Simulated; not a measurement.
# GaSe (GaSe-type monolayer): the G0W0 gap against the k mesh

Aim: the G0W0 gap of GaSe (GaSe-type monolayer) on a series of meshes, at fixed bands and cutoff.

Calculated with an electronic-structure code; G0W0 on PBE, plane waves, PAW.

### 1. Set-up

The cell holds 4 atoms: 2 Ga and 2 Se. Its edges and angles: a = 3.817 Å, b = 3.817 Å, c = 32.800 Å, α = 90.0°, β = 90.0°, γ = 120.0°. Vacuum lies along c.

The structure was relaxed with PBE. The runs that relaxed it are not among those shown. The default PAW set here is soft_2. Its files were made with PBE. The Coulomb interaction is cut off across the vacuum.

### 2. The 3×3×1 mesh

G0W0 replaces the xc potential by the self-energy, built once from these orbitals. Only a window of levels is corrected, while the sums run over the empty bands that the input names.

input.yaml reads:

```yaml
crystal:
  lattice:
    - [3.8168490762, 0.0, 0.0]
    - [-1.9084245381, 3.3054882624, 0.0]
    - [0.0, 0.0, 32.8]
  atoms:
    - { symbol: Ga, position: [0.3333333333, 0.6666666667, 0.5376278316] }
    - { symbol: Ga, position: [0.3333333333, 0.6666666667, 0.4623721684] }
    - { symbol: Se, position: [0.6666666667, 0.3333333333, 0.5733198863] }
    - { symbol: Se, position: [0.6666666667, 0.3333333333, 0.4266801137] }
  periodic: [true, true, false]
kpoints:
  mp_grid: { grid: [3, 3, 1] }
hamiltonian:
  xc: pbe
scf:
  occupations: { method: fixed }
gw:
  n_empty_bands: 503
  ecut_chi: 66.0
  qp_bands: [v2, c2]
  qp_kpoints: band_edges
  screening: { model: contour_deformation }
```

Run with:

```sh
$ dft run input.yaml --threads 3 --pin off --max-ram 92160MiB --backend cuda --events-out ev --progress --plain --runs-dir out --devices 1 --max-vram 13GiB
```

Numbers of over 12 decimals in the logs are rounded to 6 here.

The log of the run:

```text
GPUs: using 1 of 1 available (devices: 1).
Engine: dft, x86_64-unknown-linux-gnu
Pseudopotentials: kind: paw
Pseudopotential: Ga, paw, valence charge 13, recommended cutoff 420 eV (normal), Ga.paw
Pseudopotential: Se, paw, valence charge 16, recommended cutoff 420 eV (normal), Se.paw
Functional definition: PBE
  parameter kappa = 0.804
  parameter beta = 0.066725
  exchange = pbe_x(kappa = kappa, mu = beta*pi^2/3)
  correlation = pbe_c(beta = beta)
device memory: the entry about to start is reckoned to put 3.8 GiB on a device that reports 28.1 GiB free (of which the cap on the GPU budget leaves the run 13.0 GiB)
GPU FFT provider: cuFFT
GPU libraries: cuBLAS 13.8.2, cuFFT 12.4.0, cuSOLVER 12.3.4
Crystal: 4 atoms, lattice volume = 413.823 Å³
Basis set: ecut = 420 eV, 8089 PW (Γ)
Bands: 35, of which v1, the nominal top of the filled ones, is band 29 counted from 1 (28 counted from 0)
Symmetry: 12 space group operations
Space group: P-6m2 (ITA 187), of the structure as read, at distance tolerance 7.5e-5 Å
k-points: 3 of 9 (time reversal used)
Non-local potential: Ga, projectors of the file, l = 0: 2, l = 1: 2, l = 2: 3, l = 3: 1
Non-local potential: Se, projectors of the file, l = 0: 2, l = 1: 2, l = 2: 3, l = 3: 1
PAW form: soft (Blöchl's): semilocal exchange-correlation on the pseudo side does not see the compensation charge
PAW one-centre angular grid: Ga, 590 points (default); XC on 64 Gauss nodes
PAW one-centre angular grid: Se, 590 points (default); XC on 64 Gauss nodes
Initial density: superposition of atomic densities (neutral atoms: chi_scale 0, normalization atom), corrected by the library's trained network
Initial wavefunctions: pseudopotential atomic-orbital guess
GPU buffer pool allocated for 164025 grid points (all kernels)
GPU transforms: local potential and band sums: pruned to the plane-wave sphere, on 25×25×225
Functional: x = pbe(κ = 0.804, μ = 0.219515), c = pbe(β = 0.066725)
SCF iter   1: F=—  HF=-18506.139021 eV  |F-HF|=—  |Δ(HF+E_count)|=         —  Δρ=1.20e-3  dr2=1.03e-2  ethr=1.77e-3  ⟨swp⟩=6.0  Hψ=410  notcnv=0  defer=12
preconditioner: auto → Resta (q_TF=auto, 1.966 Å⁻¹)  ε∞=1.6  [insulator: Δε(μ)=1.903 eV  Ē_g=14.352 eV  n_scr=50 (ndim 8)  ℏωp=11.3 eV  f_vac=0.744  ε∞_Penn≈1.6  vacuum switching on, ρ_ref=1.5e-2 e/Å³]
SCF iter   2: F=—  HF=-18506.136710 eV  |F-HF|=—  |Δ(HF+E_count)|=   2.31e-3  Δρ=5.06e-4  dr2=3.55e-3  ethr=1.78e-5  ⟨swp⟩=3.7  Hψ=266  notcnv=0  defer=12
SCF iter   3: F=—  HF=-18506.136426 eV  |F-HF|=—  |Δ(HF+E_count)|=   2.83e-4  Δρ=3.21e-4  dr2=7.48e-4  ethr=6.13e-6  ⟨swp⟩=2.7  Hψ=125  notcnv=0  defer=12
SCF iter   4: F=—  HF=-18506.136542 eV  |F-HF|=—  |Δ(HF+E_count)|=   1.15e-4  Δρ=1.54e-4  dr2=1.38e-4  ethr=1.29e-6  ⟨swp⟩=3.0  Hψ=200  notcnv=0  defer=12
SCF iter   5: F=—  HF=-18506.136582 eV  |F-HF|=—  |Δ(HF+E_count)|=   4.05e-5  Δρ=4.58e-5  dr2=1.33e-5  ethr=2.38e-7  ⟨swp⟩=2.3  Hψ=159  notcnv=0  defer=12
SCF iter   6: F=—  HF=-18506.136591 eV  |F-HF|=—  |Δ(HF+E_count)|=   8.38e-6  Δρ=1.52e-5  dr2=7.65e-7  ethr=2.29e-8  ⟨swp⟩=3.3  Hψ=208  notcnv=0  defer=12
SCF iter   7: F=-18506.136591 eV  HF=-18506.136591 eV  |F-HF|=1.28e-7  |Δ(HF+E_count)|=   7.50e-7  Δρ=3.73e-6  dr2=5.75e-8  ethr=1.72e-10  ⟨swp⟩=13.7  Hψ=613  notcnv=0
SCF 1 converged in 7 iterations: F = -18506.136591 eV  dr2 = 5.75e-8
[...]
device memory: the entry about to start is reckoned to put 5.2 GiB (of the 5.2 GiB reckoned in all, the device holds 0.1 GiB already) on a device that reports 26.6 GiB free (of which the cap on the GPU budget leaves the run 12.9 GiB)
NSCF: frozen V_eff on 3 k-points
[...]
device memory: the entry about to start is reckoned to put 8.2 GiB on a device that reports 25.2 GiB free (of which the cap on the GPU budget leaves the run 13.0 GiB)
NSCF: frozen V_eff on 3 k-points
G₀W₀ screening: q 1/3
[... further progress lines ...]
device memory: the entry about to start is reckoned to put 1.2 GiB on a device that reports 27.5 GiB free (of which the cap on the GPU budget leaves the run 13.0 GiB)
NSCF: frozen V_eff on 1 k-points
SCF converged after 7 iterations
Free energy (F): -18506.136591 eV
Harris-Foulkes:  -18506.136591 eV  (|F-HF|=1.28e-7)
Internal energy: -18506.136591 eV  (E = F + TS)
E sigma→0 (E₀):  -18506.136591 eV
Fermi energy:    -5.821196 eV
--- Per-component energies (eV) ---
  E_band       = -1640.686531
  E_kinetic    = 467.746913
  E_local      = -151075.443375  (includes V_loc(G=0)·N_el)
  E_nonlocal   = -342.200697
  E_hartree    = 75002.409385
  E_xc         = -345.703628
  E_vxc        = -310.988057  (∫ρ·V_xc dr)
  E_paw        = -7800.316646  (= ΣΔE_a)
  E_vpaw       = -384.627932  (= ΣTr[D̂ρ^β])
  E_aug_tail   = -0.001385  (compensation charges beyond the density's cutoff)
  E_ewald      = 65587.372842
  E_smearing   = -0.000000  (= −TS)
  E_closure    = -0.000000  (closes the sum)
  Σ components = -18506.136591   (vs F -18506.136591, Δ=0.00e0)
--- Band table (eV) ---
  k-point 0: bands = [... 25 lower, -6.3352, -6.2090, -6.2090, -5.8212, -3.9294, -2.9312, -1.0897 (-1.0897°), -1.0897 (-1.0897°), ... 2 higher]
  k-point 1: bands = [... 25 lower, -7.6592, -7.3527, -7.1248, -6.2746, -3.2856, -3.1334, -0.9358, -0.8396, ... 2 higher]
  k-point 2: bands = [... 25 lower, -9.0703, -7.7841, -7.2469, -7.0916, -3.0974, -2.4921, -1.0926, -0.2029, ... 2 higher]
  ° read free of the cell's end (the report's vacuum.weakly_bound_levels)
--- G₀W₀: contour deformation, 6 samples at zero and on the imaginary axis and 1 off it, 9 q-points, 503 empty bands' worth ---
  eigenvalues of the whole cell's RPA ε∞ on this k-mesh (on a slab, of 1 + 4πα/V) = 1.2013, 4.1340, 4.1340; static W/v taken at q = 0 is 0.421792
  gw.qp_kpoints: band_edges: 2 of 3 stored k-points solved, in 1 pass; an edge of the gap read off the rows below is read off those points alone
    valence top: of the k-points left out ik 2 came nearest to being solved in a further pass, in band 29 (counted from 1, as in the quasiparticle table): it holds the edge there only if its correction is more favourable than any solved in that band by at least 1.270 eV; those differ by 0.096 eV
    conduction bottom: of the k-points left out ik 2 came nearest to being solved in a further pass, in band 30 (counted from 1, as in the quasiparticle table): it holds the edge there only if its correction is more favourable than any solved in that band by at least 0.604 eV; those differ by 0.228 eV
    ik  band        ε_KS         Σx   Σc(E_QP)       V_xc       Z   E_QP_lin       E_QP  E_QP is
     0    28     -6.2090   -18.5757     2.2183   -15.8820  0.7286    -6.6908    -6.6843  root
     0    29     -5.8212   -15.1753     1.3144   -13.5342  0.7418    -6.1503    -6.1479  root
     0    30     -3.9294    -9.9200    -3.4781   -13.8813  0.7542    -3.4406    -3.4461  root
     0    31     -2.9312    -8.3931    -4.0499   -12.9708  0.7480    -2.3933    -2.4035  root
     1    28     -7.1248   -17.9230     2.3855   -15.0103  0.7194    -7.6615    -7.6519  root
     1    29     -6.2746   -15.8620     1.6232   -13.8165  0.7358    -6.7016    -6.6969  root
     1    30     -3.2856    -7.2330    -3.6256   -11.1142  0.7575    -3.0284    -3.0300  root
     1    31     -3.1334    -9.7759    -3.5908   -13.8789  0.7486    -2.6144    -2.6213  root
```

The job ended after 15 s (1 × NVIDIA H100 80GB HBM3 (shared by 6 runs) with 3 threads of AMD EPYC 7R13 (Zen 3), shared host; peak memory 1.6 GiB).

Reading the cycles: dr2 is the Hartree energy of the density residual (eV), the measure of convergence; HF is the Harris–Foulkes estimate of the energy, which meets the free energy F at convergence.

This step gave:

```
bands summed                                 : 532
plane waves in the screening matrix          : 541
q-points in the mesh                         : 9
G0W0 gap on the mesh                         : 2.702 eV
k of the valence top                         : 0, 0, 0
k of the conduction bottom                   : 0, 0, 0
starting gap on the mesh                     : 1.892 eV
Z at the valence top                         : 0.7418
Z at the conduction bottom                   : 0.7542
least direct G0W0 gap on the computed points : 2.702 eV
```

The gap on the mesh goes from 1.89 eV to 2.70 eV, a correction of +0.81 eV. Between the two edge states, bare exchange in place of the xc potential would open the gap by 5.60 eV, and correlation takes back 4.79 eV.

### 3. The 6×6×1 mesh

A second mesh at equal bands and cutoff isolates the sampling error.

Changes to input.yaml since step 2:

```diff
@@ -12,3 +12,3 @@
 kpoints:
-  mp_grid: { grid: [3, 3, 1] }
+  mp_grid: { grid: [6, 6, 1] }
 hamiltonian:
```

The log of the run:

```text
GPUs: using 1 of 1 available (devices: 1).
[...]
GPU FFT provider: cuFFT
GPU libraries: cuBLAS 13.8.2, cuFFT 12.4.0, cuSOLVER 12.3.4
Crystal: 4 atoms, lattice volume = 413.823 Å³
Basis set: ecut = 420 eV, 8089 PW (Γ)
Bands: 35, of which v1, the nominal top of the filled ones, is band 29 counted from 1 (28 counted from 0)
[... 1 set-up line as in the run before ...]
[...]
k-points: 7 of 36 (time reversal used)
[...]
GPU buffer pool allocated for 164025 grid points (all kernels)
[...]
SCF iter   1: F=—  HF=-18506.560847 eV  |F-HF|=—  |Δ(HF+E_count)|=         —  Δρ=8.69e-4  dr2=2.71e-3  ethr=1.77e-3  ⟨swp⟩=6.4  Hψ=950  notcnv=0  defer=28
[...]
SCF iter   7: F=-18506.559349 eV  HF=-18506.559349 eV  |F-HF|=3.37e-8  |Δ(HF+E_count)|=   7.79e-7  Δρ=1.66e-6  dr2=1.20e-8  ethr=1.72e-10  ⟨swp⟩=16.7  Hψ=1181  notcnv=0
SCF 1 converged in 7 iterations: F = -18506.559349 eV  dr2 = 1.20e-8
[...]
0    28     -6.3184   -18.1653     1.6853   -15.8781  0.7491    -6.9284    -6.9203  root
     0    29     -5.8980   -15.6180     1.3578   -13.5775  0.7532    -6.5912    -6.5807  root
     0    30     -4.0005   -10.1875    -3.0050   -13.9195  0.7772    -3.2640    -3.2736  root
     0    31     -2.9954    -8.7859    -3.5108   -12.9895  0.7765    -2.2912    -2.3025  root
     1    28     -6.6653   -17.9171     1.7770   -15.5066  0.7457    -7.3083    -7.2986  root
     1    29     -5.8131   -15.9839     1.3794   -13.9261  0.7537    -6.5016    -6.4915  root
     1    30     -2.9311   -10.7068    -3.2642   -14.7831  0.7648    -2.1043    -2.1191  root
     1    31     -2.5355    -7.5959    -3.5851   -11.7651  0.7718    -1.9441    -1.9514  root
[...]
6    28     -7.3174   -15.4456     1.6429   -13.0605  0.7452    -8.0744    -8.0596  root
     6    29     -7.1785   -17.1302     2.2346   -14.1819  0.7237    -7.9096    -7.8922  root
     6    30     -3.1696    -6.9376    -3.2037   -10.4864  0.7760    -2.8221    -2.8245  root
     6    31     -2.5654   -10.1365    -3.4772   -14.4434  0.7614    -1.7192    -1.7357  root
[key lines of the parts left out:]
SCF converged after 7 iterations
Free energy (F): -18506.559349 eV
Fermi energy:    -5.813073 eV
```

Run time: 42 s. Hardware: 1 × NVIDIA H100 80GB HBM3 (shared by 6 runs) with 3 threads; peak memory 2.1 GiB; 63 s of CPU time.

This step gave:

- bands summed: 532
- plane waves in the screening matrix: 541
- q-points in the mesh: 36
- G0W0 gap on the mesh: 3.218 eV
- k of the valence top: 0, 0.1667, 0
- k of the conduction bottom: 0, 0, 0
- starting gap on the mesh: 1.813 eV
- Z at the valence top: 0.7537
- Z at the conduction bottom: 0.7772
- least direct G0W0 gap on the computed points: 3.307 eV

Against the run with 3×3×1 mesh, 503 empty bands, screening to 66 eV, the gap moves by +0.52 eV, while the start moved by −0.08 eV. A band edge is found at another k point on this mesh.

### 4. The 9×9×1 mesh

Changes to input.yaml since step 3:

```diff
@@ -12,3 +12,3 @@
 kpoints:
-  mp_grid: { grid: [6, 6, 1] }
+  mp_grid: { grid: [9, 9, 1] }
 hamiltonian:
```

The log of the run:

```text
GPUs: using 1 of 1 available (devices: 1).
[...]
GPU FFT provider: cuFFT
GPU libraries: cuBLAS 13.8.2, cuFFT 12.4.0, cuSOLVER 12.3.4
Crystal: 4 atoms, lattice volume = 413.823 Å³
Basis set: ecut = 420 eV, 8089 PW (Γ)
Bands: 35, of which v1, the nominal top of the filled ones, is band 29 counted from 1 (28 counted from 0)
[... 1 set-up line as in the run before ...]
[...]
k-points: 12 of 81 (time reversal used)
[...]
1    31     -2.4067    -8.8235    -3.5757   -13.1215  0.7736    -1.6737    -1.6844  root
[...]
11    28     -7.3201   -15.4538     1.6190   -13.0613  0.7487    -8.1086    -8.0937  root
    11    29     -7.1825   -17.1378     2.2137   -14.1832  0.7272    -7.9412    -7.9234  root
    11    30     -3.1723    -6.9426    -3.1734   -10.4868  0.7802    -2.7991    -2.8015  root
    11    31     -2.5685   -10.1237    -3.4575   -14.4449  0.7648    -1.6885    -1.7048  root
[key lines of the parts left out:]
SCF converged after 7 iterations
Free energy (F): -18506.569732 eV
Fermi energy:    -5.803703 eV
```

Run time: 2.2 min. Hardware: 1 × NVIDIA H100 80GB HBM3 (shared by 6 runs) with 3 threads; peak memory 2.7 GiB; 3.8 min of CPU time.

This step gave:

* bands summed: 532
* plane waves in the screening matrix: 541
* G0W0 gap on the mesh: 3.271 eV
* k of the valence top: 0, 0.1111, 0
* k of the conduction bottom: 0, 0, 0
* starting gap on the mesh: 1.800 eV
* least direct G0W0 gap on the computed points: 3.373 eV

Against the run with 6×6×1 mesh, 503 empty bands, screening to 66 eV, the gap moves by +0.05 eV. A band edge is found at another k point on this mesh.

### 5. The meshes together

Times are wall times on 1 × NVIDIA H100 80GB HBM3 (shared by 6 runs) with 3 threads of AMD EPYC 7R13 (Zen 3), shared host, good to a factor of about two.

| mesh | points | irreducible | start (eV) | G0W0 (eV) | shift (eV) | mean of 1 + 4πα/V (set by the cell height) | time |
| --- | --- | --- | --- | --- | --- | --- | --- |
| 3×3×1 | 9 | 3 | 1.892 | 2.702 | +0.810 | 3.16 | 15 s |
| 6×6×1 | 36 | 7 | 1.813 | 3.218 | +1.405 | 2.28 | 42 s |
| 9×9×1 | 81 | 12 | 1.800 | 3.271 | +1.471 | 2.17 | 2.2 min |

### 6. Outcome

| Property | Result |
| --- | --- |
| 3×3×1 | 2.702 eV (shift +0.810) |
| 6×6×1 | 3.218 eV (shift +1.405) |
| 9×9×1 | 3.271 eV (shift +1.471) |
| settings | PBE start, 503 empty bands, 66 eV |

**Reading.** The shift is +0.81 eV on 3×3×1 and +1.47 eV on 9×9×1. On 9×9×1 the edges lie at (0.000, 0.111, 0.000) and Γ, on 6×6×1 at (0.000, 0.167, 0.000) and Γ, so these two shifts belong to different pairs of states. The mean of 1 + 4πα/V (set by the cell height) ranges from 2.17 to 3.16 and ends at 2.17; the coarsest mesh overstates it. The starting gap changes too, by 0.09 eV, since the meshes hold different points and converge the density differently. From 9 to 81 points the time grows 9.2-fold. Bands and cutoff are modest here, so the values stand off the basis limit. The mesh in the plane is coarse for a sheet; gap and any exciton binding can still move on denser ones. The many-body steps are scalar-relativistic: spin-orbit coupling is not in them.

[Paths, hosts, dates, memory and timing lines, banners, echoed tables and standing remarks are left out of the program output.]

[Logs are printed without paths, hosts, clocks, repeated set-up lines and the standing remarks that a program may print on its own settings, such as how far it seeks lower states.]

[Runs of the session that timed out or met a known fault of the program may be left out.]

[Cells called generated may have been cut or substituted from an entry of the Crystallography Open Database or the Materials Project.]

[Hosts, paths, dates, database ids (printed as entryN), source tags and the programs' standing remarks are cut or masked in the printed files.]
